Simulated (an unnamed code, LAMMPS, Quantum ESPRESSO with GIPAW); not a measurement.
# What 17O NMR sees in a model borosilicate glass

The model is a borosilicate glass of 46 atoms, Si9B4Na6O27, relaxed by DFT.

| atom | surroundings | further | mean bond (Å) | bridge angle (°) |
| --- | --- | --- | --- | --- |
| O20 | bridging B-O-Si | near 2 Na | 1.589 | 112 |
| O21 | bridging B-O-Si | near 2 Na | 1.582 | 124 |
| O22 | bridging Si-O-Si | near 1 Na | 1.660 | 134 |
| O23 | bridging B-O-Si | near 1 Na | 1.536 | 125 |
| O24 | bridging Si-O-Si | near 1 Na | 1.637 | 150 |
| O25 | bridging B-O-Si | - | 1.530 | 126 |
| O26 | bridging B-O-Si | - | 1.554 | 140 |
| O27 | non-bridging Si-O | near 3 Na | 1.604 | - |
| O28 | bridging Si-O-Si | - | 1.629 | 149 |
| O29 | bridging B-O-Si | near 1 Na | 1.533 | 151 |
| O30 | bridging B-O-Si | near 1 Na | 1.560 | 116 |
| O31 | bridging Si-O-Si | near 1 Na | 1.688 | 123 |
| O32 | bridging Si-O-Si | near 2 Na | 1.660 | 162 |
| O33 | bridging Si-O-Si | near 1 Na | 1.648 | 159 |
| O34 | bridging B-O-B | near 2 Na | 1.457 | 139 |
| O35 | bridging Si-O-Si | near 1 Na | 1.655 | 143 |
| O36 | bridging B-O-Si | near 1 Na | 1.552 | 119 |
| O37 | bridging B-O-Si | near 1 Na | 1.575 | 117 |
| O38 | non-bridging B-O | near 2 Na | 1.307 | - |
| O39 | bridging Si-O-Si | - | 1.658 | 116 |
| O40 | bridging B-O-Si | near 1 Na | 1.545 | 160 |
| O41 | bridging B-O-Si | near 1 Na | 1.556 | 131 |
| O42 | bridging Si-O-Si | - | 1.628 | 158 |
| O43 | non-bridging Si-O | near 3 Na | 1.601 | - |
| O44 | bridging B-O-Si | near 1 Na | 1.533 | 143 |
| O45 | bridging Si-O-Si | - | 1.638 | 146 |
| O46 | bridging Si-O-Si | near 1 Na | 1.665 | 132 |

Q: Estimate the NMR parameters of these atoms (PBE; GIPAW shieldings, PAW field gradients).

Reference lines, from the same functional and files: 17O: δ = (263.5 − σ) / 1.182, zero at liquid water, fitted to 7 measured sites in Al2O3, Li2SO4·H2O, MgO, Na2Si2O5 and SiO2, with a scatter of 5.0 ppm (standard error over the points kept). Those crystals were relaxed in atoms and cell by the unnamed code on the PAW set used for this model (soft_1). The σ that goes into the line is σ_iso plus the shape term of a spherical sample, 7.3 ppm here.

σ_iso holds no macroscopic shape term. C_Q is for 17O.

| atom | σ_iso (ppm) | δ_iso (ppm) | C_Q (MHz) | η_Q |
| --- | --- | --- | --- | --- |
| O20 | 185.8 | 59.6 | -5.05 | 0.97 |
| O21 | 175.2 | 68.6 | -5.11 | 0.70 |
| O22 | 186.8 | 58.8 | -6.48 | 0.64 |
| O23 | 180.5 | 64.1 | -5.89 | 0.96 |
| O24 | 197.1 | 50.0 | -6.72 | 0.09 |
| O25 | 192.6 | 53.8 | -5.90 | 0.45 |
| O26 | 166.2 | 76.1 | -6.88 | 0.20 |
| O27 | 209.1 | 39.9 | -3.89 | 0.67 |
| O28 | 199.0 | 48.5 | -6.24 | 0.19 |
| O29 | 173.9 | 69.7 | -6.91 | 0.21 |
| O30 | 185.3 | 60.0 | -5.13 | 0.78 |
| O31 | 188.9 | 56.9 | -5.57 | 0.50 |
| O32 | 201.7 | 46.1 | -6.43 | 0.23 |
| O33 | 201.8 | 46.1 | -6.09 | 0.09 |
| O34 | 180.2 | 64.3 | -7.17 | 0.29 |
| O35 | 195.0 | 51.8 | -5.90 | 0.33 |
| O36 | 167.0 | 75.5 | -4.64 | 0.29 |
| O37 | 184.0 | 61.1 | -5.50 | 0.89 |
| O38 | 143.0 | 95.8 | 4.81 | 0.08 |
| O39 | 193.9 | 52.7 | -4.85 | 0.76 |
| O40 | 191.8 | 54.5 | -7.03 | 0.25 |
| O41 | 184.9 | 60.3 | -5.43 | 0.65 |
| O42 | 209.6 | 39.4 | -6.90 | 0.07 |
| O43 | 228.5 | 23.4 | -3.11 | 0.15 |
| O44 | 196.0 | 50.9 | -6.76 | 0.30 |
| O45 | 201.9 | 46.0 | -5.91 | 0.18 |
| O46 | 203.9 | 44.3 | -5.97 | 0.36 |

Non-bridging oxygens have smaller couplings than bridging ones (mean P_Q 4.0 against 6.3 MHz), as their bonds to the modifiers are more ionic. A cell this small, quenched at 10 K/ps, samples local units but gives no reliable shares of them. In tests on four oxide crystals this set-up gave field gradients 4 to 9 % above those of a second PAW code at oxygen, and 6 % below at Al in corundum. The response used a single k-point, (¼, ¼, ¼). In tests on three oxide cells of about 25 atoms that left errors of 1 to 3.5 ppm on Si and Al, under 1 ppm on B, Li and H and 5 to 12 ppm on O (r.m.s., against a shifted 2×2×2 mesh); other nuclei were not tested. Spans missed by up to 10 ppm on Si and Al and by tens of ppm on O, so none are given for anions. The reference line of 17O has a scatter of 5.0 ppm.

Measured cost of this study's runs, whether or not they are used above (PBE, Na6Si9B4O27, 46 atoms), on shared hosts:

| program | run | k-mesh | cutoff | hardware | wall time |
| --- | --- | --- | --- | --- | --- |
| unnamed code | SCF and fields at the nuclei | 2×2×2 | 420 eV | 4 threads of Arm Neoverse V1 | 35 s |

Each time is that of one step. Some steps read the files of earlier runs, which need not all be listed here.

[Hosts, paths, dates, database ids (printed as entryN), source tags and the programs' standing remarks are cut or masked in the printed files.]

[Where a shifted k mesh is named, it is that of the shielding runs; field gradients and relaxations by the unnamed code can have run on the unshifted mesh.]

[This study's Quantum ESPRESSO runs used a patched development version (8.0dev).]
